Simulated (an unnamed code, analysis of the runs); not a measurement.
# Scatterers in a linear Hf chain, part 2 of 3

Aim: how strongly do single defects scatter electrons in this chain?

unnamed code; DFT PBE, plane waves, PAW; relaxation of a chain's period (the session's first sound run).

So far, conductance of the junction (G₀): step 5 (the open system, 12 atoms, defect one Hf replaced by Sn) 2.69.

### 7. Relaxation of the scattering region, 16 atoms, defect CCCC set into the chain

This step: DFT PBE, plane waves, PAW; relaxation of a junction in a chain, ends held (unnamed code).

System of this step: linear Hf chain, CCCC set into the chain. The cell holds 16 atoms: 12 Hf and 4 C. Cell: a = 7.500 Å, b = 7.500 Å, c = 36.527 Å, α = 90.0°, β = 90.0°, γ = 90.0°. Regions: held atoms, 7 atoms (7 Hf); free atoms, 9 atoms (5 Hf and 4 C). Vacuum lies along a and b. The structure's axis is c.

9 atoms at the defect are free to relax, while 7 stay where the perfect chain has them, so that the ends still repeat as a lead.

Input file input.yaml:

```yaml
crystal:
  lattice:
    - [7.5, 0.0, 0.0]
    - [0.0, 7.5, 0.0]
    - [0.0, 0.0, 36.5269102285]
  atoms:
    - { symbol: Hf, position: [0.5, 0.5, 0.0], spin: 0.06 }
    - { symbol: Hf, position: [0.5, 0.5, 0.071187037], spin: 0.06 }
    - { symbol: Hf, position: [0.5, 0.5, 0.142374074], spin: 0.06 }
    - { symbol: Hf, position: [0.5, 0.5, 0.213561112], spin: 0.06 }
    - { symbol: Hf, position: [0.5, 0.5, 0.284748149], spin: 0.06 }
    - { symbol: Hf, position: [0.5, 0.5, 0.355935186], spin: 0.06 }
    - { symbol: Hf, position: [0.5, 0.5, 0.427122223], spin: 0.06 }
    - { symbol: Hf, position: [0.5, 0.5, 0.644064814], spin: 0.06 }
    - { symbol: Hf, position: [0.5, 0.5, 0.715251851], spin: 0.06 }
    - { symbol: Hf, position: [0.5, 0.5, 0.786438888], spin: 0.06 }
    - { symbol: Hf, position: [0.5, 0.5, 0.857625926], spin: 0.06 }
    - { symbol: Hf, position: [0.5, 0.5, 0.928812963], spin: 0.06 }
    - { symbol: C, position: [0.5, 0.5, 0.492402861] }
    - { symbol: C, position: [0.5, 0.5, 0.527171748] }
    - { symbol: C, position: [0.5, 0.5, 0.561940635] }
    - { symbol: C, position: [0.5, 0.5, 0.596709521] }
magnetization:
  spin_polarized: true
kpoints:
  mp_grid: { grid: [1, 1, 2] }
scf:
  occupations: { method: fermi_dirac, width: 0.05 }
hamiltonian:
  xc: pbe
relax:
  constraints: [{ sites: [0, 1, 2, 3, 9, 10, 11] }]
  f_tol: 0.03
  max_steps: 40
```

Command:

```
$ dft run input.yaml --threads 4 --pin off --max-ram 8192MiB --backend cpu --events-out ev --progress --plain --runs-dir out
```

Run time: 8.4 min. Hardware: 4 threads of Arm Neoverse V2, shared host; peak memory 5.7 GiB.

The steps of the relaxation:

```csv
step,energy less that of the first step (eV),largest force component (eV/Å)
1,0.0000,10.2565
2,-1.6307,3.6669
3,-2.0107,1.6896
4,-2.0749,1.5662
5,-1.8143,2.7473
6,-2.1426,0.3145
7,-2.1495,0.0520
8,-2.1497,0.0101
```

Relaxation step 5 was tried and not accepted.

The run keeps the 8 symmetry operations that it works with, so distortions that break them were not tested.

The atoms that moved most (Å):

```csv
atom,dx,dy,dz,length
C14,0.000,0.000,-0.422,0.422
C13,0.000,0.000,-0.405,0.405
C16,0.000,0.000,-0.371,0.371
C15,0.000,0.000,-0.355,0.355
Hf9,0.000,0.000,-0.183,0.183
Hf5,0.000,0.000,-0.154,0.154
Hf7,0.000,0.000,-0.112,0.112
Hf6,0.000,0.000,0.087,0.087
```

Numbers from this step:

| Quantity | Value |
| --- | --- |
| energy at zero smearing | -189606.3037 eV |
| total moment | 3.598 μB |
| absolute moment | 4.649 μB |

Site moment by atom:

```csv
atom,site moment (μB)
Hf1,0.097
Hf2,0.065
Hf3,0.232
Hf4,0.064
Hf5,0.199
Hf6,0.029
Hf7,0.024
Hf8,0.046
Hf9,0.037
Hf10,0.299
Hf11,0.065
Hf12,0.138
C13,0.002
C14,0.001
C15,0.004
C16,-0.001
```

The largest force component on a free atom ends at 0.010 eV/Å, under the limit of 0.03. The first C ends nearest to C at 1.25 Å and Hf at 2.09 Å.

### 8. Transmission, 16 atoms, defect CCCC set into the chain

This step: DFT PBE, plane waves, PAW; transmission of a junction in a chain (unnamed code).

The transmission is computed for this geometry in the same way.

Input file input.yaml:

```yaml
crystal:
  lattice:
    - [7.5, 0.0, 0.0]
    - [0.0, 7.5, 0.0]
    - [0.0, 0.0, 36.5269102285]
  atoms:
    - { symbol: Hf, position: [0.5, 0.5, 0.0], spin: 0.06 }
    - { symbol: Hf, position: [0.5, 0.5, 0.071187037], spin: 0.06 }
    - { symbol: Hf, position: [0.5, 0.5, 0.142374074], spin: 0.06 }
    - { symbol: Hf, position: [0.5, 0.5, 0.213561112], spin: 0.06 }
    - { symbol: Hf, position: [0.5, 0.5, 0.2805397922], spin: 0.2 }
    - { symbol: Hf, position: [0.5, 0.5, 0.358330568] }
    - { symbol: Hf, position: [0.5, 0.5, 0.4240599324] }
    - { symbol: Hf, position: [0.5, 0.5, 0.6438505784] }
    - { symbol: Hf, position: [0.5, 0.5, 0.7102414465] }
    - { symbol: Hf, position: [0.5, 0.5, 0.786438888], spin: 0.06 }
    - { symbol: Hf, position: [0.5, 0.5, 0.857625926], spin: 0.06 }
    - { symbol: Hf, position: [0.5, 0.5, 0.928812963], spin: 0.06 }
    - { symbol: C, position: [0.5, 0.5, 0.4813221969] }
    - { symbol: C, position: [0.5, 0.5, 0.5156301612] }
    - { symbol: C, position: [0.5, 0.5, 0.5522352525] }
    - { symbol: C, position: [0.5, 0.5, 0.58655302] }
magnetization:
  spin_polarized: true
kpoints:
  mp_grid: { grid: [1, 1, 4] }
scf:
  occupations: { method: fermi_dirac, width: 0.05 }
hamiltonian:
  xc: pbe
output:
  transmission:
    e_range: [-2, 2]
    de: 0.035
    kmesh: [1, 1]
    reduced_basis: true
    leads: [[11, 0]]
  dos: { projected: true, e_range: [-4, 3] }
  write_potential: true
  write_density: true
  volumetric_format: npy
```

Elapsed: 6.3 min, on 4 threads; peak memory 5.9 GiB; 24 min of CPU time.

This step gave:

```yaml
energy_at_zero_smearing: -189606.3059 eV
total_moment: 3.637 μB
absolute_moment: 4.681 μB
transmission_at_the_energy_nearest_the_fermi_level_spin_up: 0.04605
transmission_at_the_energy_nearest_the_fermi_level_spin_down: 0.1149
step_of_the_lead_s_hamiltonian: 167 meV
conductance_of_the_junction: 0.08394 G₀
```

Transmission against energy, zero at the Fermi level:

```csv
energy (eV),spin up,spin down
-2.000,1.0e-3,6.0e-4
-1.895,0.00118,3.9e-4
-1.790,0.00111,2.7e-4
-1.685,6.8e-4,2.0e-4
-1.615,5.8e-4,1.8e-4
-1.510,0.0150,1.5e-4
-1.405,0.219,1.3e-4
-1.300,0.425,8.9e-5
-1.195,0.794,2.5e-5
-1.090,1.09,1.29
-0.985,1.56,1.54
-0.950,1.58,1.68
-0.915,1.51,1.81
-0.880,1.40,1.82
-0.810,1.23,1.59
-0.705,1.16,1.45
-0.600,1.19,0.941
-0.495,1.05,0.326
-0.390,0.609,0.145
-0.285,0.256,0.0939
-0.215,0.145,0.0835
-0.110,0.0732,0.0873
-0.005,0.0461,0.115
0.100,0.0362,0.181
0.205,0.0354,0.307
0.310,0.0439,0.445
0.415,0.0712,0.454
0.485,0.117,0.385
0.590,0.325,0.275
0.695,0.849,0.216
0.765,1.03,0.214
0.800,0.971,0.227
0.905,0.477,0.394
1.010,0.00193,1.21
1.045,0.00210,1.36
1.115,0.00240,1.01
1.185,0.00263,0.953
1.290,0.00277,0.00247
1.395,0.00267,0.00176
1.500,0.00170,0.00167
1.605,0.00148,0.00148
1.710,0.00129,9.5e-4
1.815,0.00103,9.8e-4
1.885,8.4e-4,9.0e-4
```

Table of open channels of the lead by energy, zero at the Fermi level:

```csv
energy (eV),spin up,spin down
-2.00,1,1
-1.90,1,1
-1.79,1,1
-1.69,1,1
-1.58,3,1
-1.48,3,1
-1.37,3,1
-1.23,3,1
-1.12,4,3
-1.02,4,3
-0.92,4,4
-0.81,4,4
-0.70,4,4
-0.60,4,4
-0.49,4,4
-0.39,4,4
-0.28,4,4
-0.18,4,4
-0.07,5,4
-0.01,5,4
0.07,6,4
0.17,6,4
0.28,6,6
0.38,6,6
0.48,6,6
0.59,6,6
0.69,6,6
0.80,6,6
0.91,6,6
1.01,4,6
1.11,4,6
1.22,4,6
1.36,4,4
1.47,4,4
1.57,3,4
1.68,3,4
1.78,3,3
1.89,3,3
1.99,3,3
```

Projected DOS an atom over height of the atomic layer and energy from the Fermi level. Layers: Hf Hf Hf Hf Hf Hf Hf C C C C Hf Hf Hf Hf Hf (hydrogen named only where alone); broadened by a Gaussian of 0.15 eV, since few k-points sample the long cell.

Ten even steps from '_' (0.00 states/eV) to '@' (4.69 states/eV), each cell a mean:
```
--==--------::::....::------==--
++==**==++++==..____..==++**++++
****++++**==++________++==****++
++**++++**==++________**==****++
%%**@@++%%%%##________%%%%@@**@@
##++%%==##**++________++**%%++##
----==::--::..________::::==::--
====----==::::________--::====--
--==::==--==--________------++--
========--++==________==++======
++==++==++++==________==**====++
----======--::________::------==
......::......__________..__....
..____..__..____________..__..__
__________..__::____::__..______
____..____..::**::::**::..____..
____..____..__::____::__..____..
....____....____________....____
________..________________..____
____......________________....__
..........________________......
......______________________....
```
Columns: height of the atomic layer (Å) from 0 to 33.9 (not evenly spaced); rows upwards: energy from the Fermi level (eV) from -3.98 to 1.47.

The conductance is 0.0839 G₀, with 5 spin-up and 4 spin-down channels open in the lead. The lead's Hamiltonian steps by 167.0 meV, which the program calls too much for a lead. The largest term of the program's error estimate is 88 %.

### 9. Conductance and thermopower from T(E), 16 atoms

This step: Landauer integrals over the computed T(E), interpolated linearly between its energies (analysis of the runs above).

This step gave:

```yaml
conductance_at_300_k_interpolated_from_t_e: 0.08419 G₀
thermopower_at_300_k: -12.73 μV/K
lorenz_number_over_l0: 1.103
spin_polarisation_of_the_transmission: -44.18 %
```

T(E) held rigid; rough near sharp steps of T(E). Table of conductance at 300 K by shift of the leads' level:

shift of the leads' level (eV), log10 conductance at 300 K (G₀) and a bar from the least value:
```
    -1.55       -2.1 
    -1.45       -1.2 ############
    -1.40       -1.0 ###############
    -1.30       -0.6 ###################
    -1.25       -0.5 #####################
    -1.15       -0.1 ##########################
    -1.10        0.0 ############################
    -1.00        0.2 ##############################
    -0.90        0.2 ##############################
    -0.85        0.2 ##############################
    -0.75        0.1 #############################
    -0.70        0.1 #############################
    -0.60        0.0 ############################
    -0.55       -0.1 ###########################
    -0.45       -0.3 ########################
    -0.35       -0.5 #####################
    -0.30       -0.7 ###################
    -0.20       -0.9 ###############
    -0.15       -1.0 ##############
    -0.05       -1.1 #############
     0.00       -1.1 ##############
     0.10       -0.9 ###############
     0.15       -0.9 ################
     0.25       -0.7 ##################
     0.35       -0.6 ####################
     0.40       -0.6 ####################
     0.50       -0.6 ####################
     0.55       -0.6 ####################
     0.65       -0.4 #######################
     0.70       -0.3 ########################
     0.80       -0.2 ########################
     0.90       -0.3 #######################
     0.95       -0.3 #######################
     1.05       -0.2 ########################
     1.10       -0.3 ########################
     1.20       -0.4 ######################
     1.25       -0.7 ##################
     1.35       -1.9 ##
```

T(E) held rigid; rough near sharp steps of T(E). The thermopower at 300 K by shift of the leads' level:

```csv
shift of the leads' level (eV),thermopower at 300 K (μV/K)
-1.55,-240
-1.45,-93.6
-1.40,-58.3
-1.30,-55.5
-1.25,-55.4
-1.15,-58.8
-1.10,-40.0
-1.00,-13.3
-0.90,3.14
-0.85,9.07
-0.75,6.74
-0.70,7.51
-0.60,22.9
-0.55,28.8
-0.45,38.7
-0.35,50.8
-0.30,51.4
-0.20,36.9
-0.15,24.5
-0.05,-1.43
0.00,-12.7
0.10,-27.8
0.15,-30.1
0.25,-23.2
0.35,-7.50
0.40,-1.39
0.50,-6.41
0.55,-19.5
0.65,-32.5
0.70,-22.0
0.80,8.71
0.90,5.11
0.95,-10.4
1.05,0.382
1.10,15.4
1.20,55.5
1.25,128
1.35,318
```

The two levels move by half the bias each and T(E) is held rigid. Current from the zero-bias T(E) against bias:

```csv
bias (V),current from the zero-bias T(E) (μA)
0.000,0
0.100,0.661
0.200,1.37
0.300,2.19
0.400,3.18
0.500,4.41
0.600,5.94
0.700,7.86
0.800,10.2
0.900,13.1
1.000,16.5
1.100,20.6
1.200,25.6
1.300,31.4
1.400,38.1
1.500,45.3
1.600,52.9
1.700,60.7
1.800,68.6
1.900,76.6
2.000,84.6
```

The thermopower is -12.7 μV/K. The Lorenz ratio is 1.10, where the Wiedemann-Franz law gives 1. Moving the level by up to 0.1 eV either way gives -28 to 11 μV/K.

### 10. Relaxing the junction, 12 atoms, defect two Hf replaced by S, 3 periods apart

This step: DFT PBE, plane waves, PAW; relaxation of a junction in a chain, ends held (unnamed code).

System of this step: linear Hf chain, two Hf replaced by S, 3 periods apart. The cell holds 12 atoms: 10 Hf and 2 S. Its edges and angles: a = 7.500 Å, b = 7.500 Å, c = 28.683 Å, α = 90.0°, β = 90.0°, γ = 90.0°. Regions: held atoms, 8 atoms (7 Hf and 1 S); free atoms, 4 atoms (3 Hf and 1 S). Vacuum lies along a and b. The structure's axis is c.

4 atoms at the defect are free to relax, while 8 are held, a defect atom among them, so that the ends still repeat as a lead.

Input file input.yaml:

```yaml
crystal:
  lattice:
    - [7.5, 0.0, 0.0]
    - [0.0, 7.5, 0.0]
    - [0.0, 0.0, 28.6829102285]
  atoms:
    - { symbol: Hf, position: [0.5, 0.5, 0.0], spin: 0.06 }
    - { symbol: Hf, position: [0.5, 0.5, 0.090654766], spin: 0.06 }
    - { symbol: Hf, position: [0.5, 0.5, 0.181309532], spin: 0.06 }
    - { symbol: Hf, position: [0.5, 0.5, 0.271964298], spin: 0.06 }
    - { symbol: Hf, position: [0.5, 0.5, 0.362619065], spin: 0.06 }
    - { symbol: S, position: [0.5, 0.5, 0.431309532] }
    - { symbol: Hf, position: [0.5, 0.5, 0.5], spin: 0.06 }
    - { symbol: Hf, position: [0.5, 0.5, 0.590654766], spin: 0.06 }
    - { symbol: S, position: [0.5, 0.5, 0.659345234] }
    - { symbol: Hf, position: [0.5, 0.5, 0.728035702], spin: 0.06 }
    - { symbol: Hf, position: [0.5, 0.5, 0.818690468], spin: 0.06 }
    - { symbol: Hf, position: [0.5, 0.5, 0.909345234], spin: 0.06 }
magnetization:
  spin_polarized: true
kpoints:
  mp_grid: { grid: [1, 1, 3] }
scf:
  occupations: { method: fermi_dirac, width: 0.05 }
hamiltonian:
  xc: pbe
relax:
  constraints: [{ sites: [0, 1, 2, 3, 8, 9, 10, 11] }]
  f_tol: 0.03
  max_steps: 40
```

It took 4.5 min on 4 threads; peak memory 4 GiB; 14 min of CPU time.

Step by step:

```csv
step,energy less that of the first step (eV),largest force component (eV/Å)
1,0.0000,11.2671
2,-3.9105,3.0218
3,-4.1879,0.1976
4,-4.1888,0.0539
5,-4.1889,0.0013
```

The atoms that moved most (Å):

```csv
atom,dx,dy,dz,length
Hf5,0.000,0.000,-0.345,0.345
Hf8,0.000,0.000,-0.258,0.258
Hf7,0.000,0.000,0.135,0.135
S6,0.000,0.000,-0.108,0.108
```

This step gave:

```
energy at zero smearing : -158977.5122 eV
total moment            : 3.937 μB
absolute moment         : 4.815 μB
```

Site moment by atom:

```csv
atom,site moment (μB)
Hf1,0.135
Hf2,0.071
Hf3,0.409
Hf4,0.090
Hf5,0.110
S6,0.007
Hf7,0.051
Hf8,0.039
S9,0.012
Hf10,0.083
Hf11,0.120
Hf12,0.154
```

The largest force component on a free atom ends at 0.001 eV/Å, under the limit of 0.03. The first S ends nearest to Hf at 2.21 Å and Hf at 2.21 Å.

[end of part 2 of 3]

[Logs are printed without paths, hosts, clocks, repeated set-up lines and the standing remarks that a program may print on its own settings, such as how far it seeks lower states.]

[Hosts, paths, dates, database ids (printed as entryN), source tags and the programs' standing remarks are cut or masked in the printed files.]
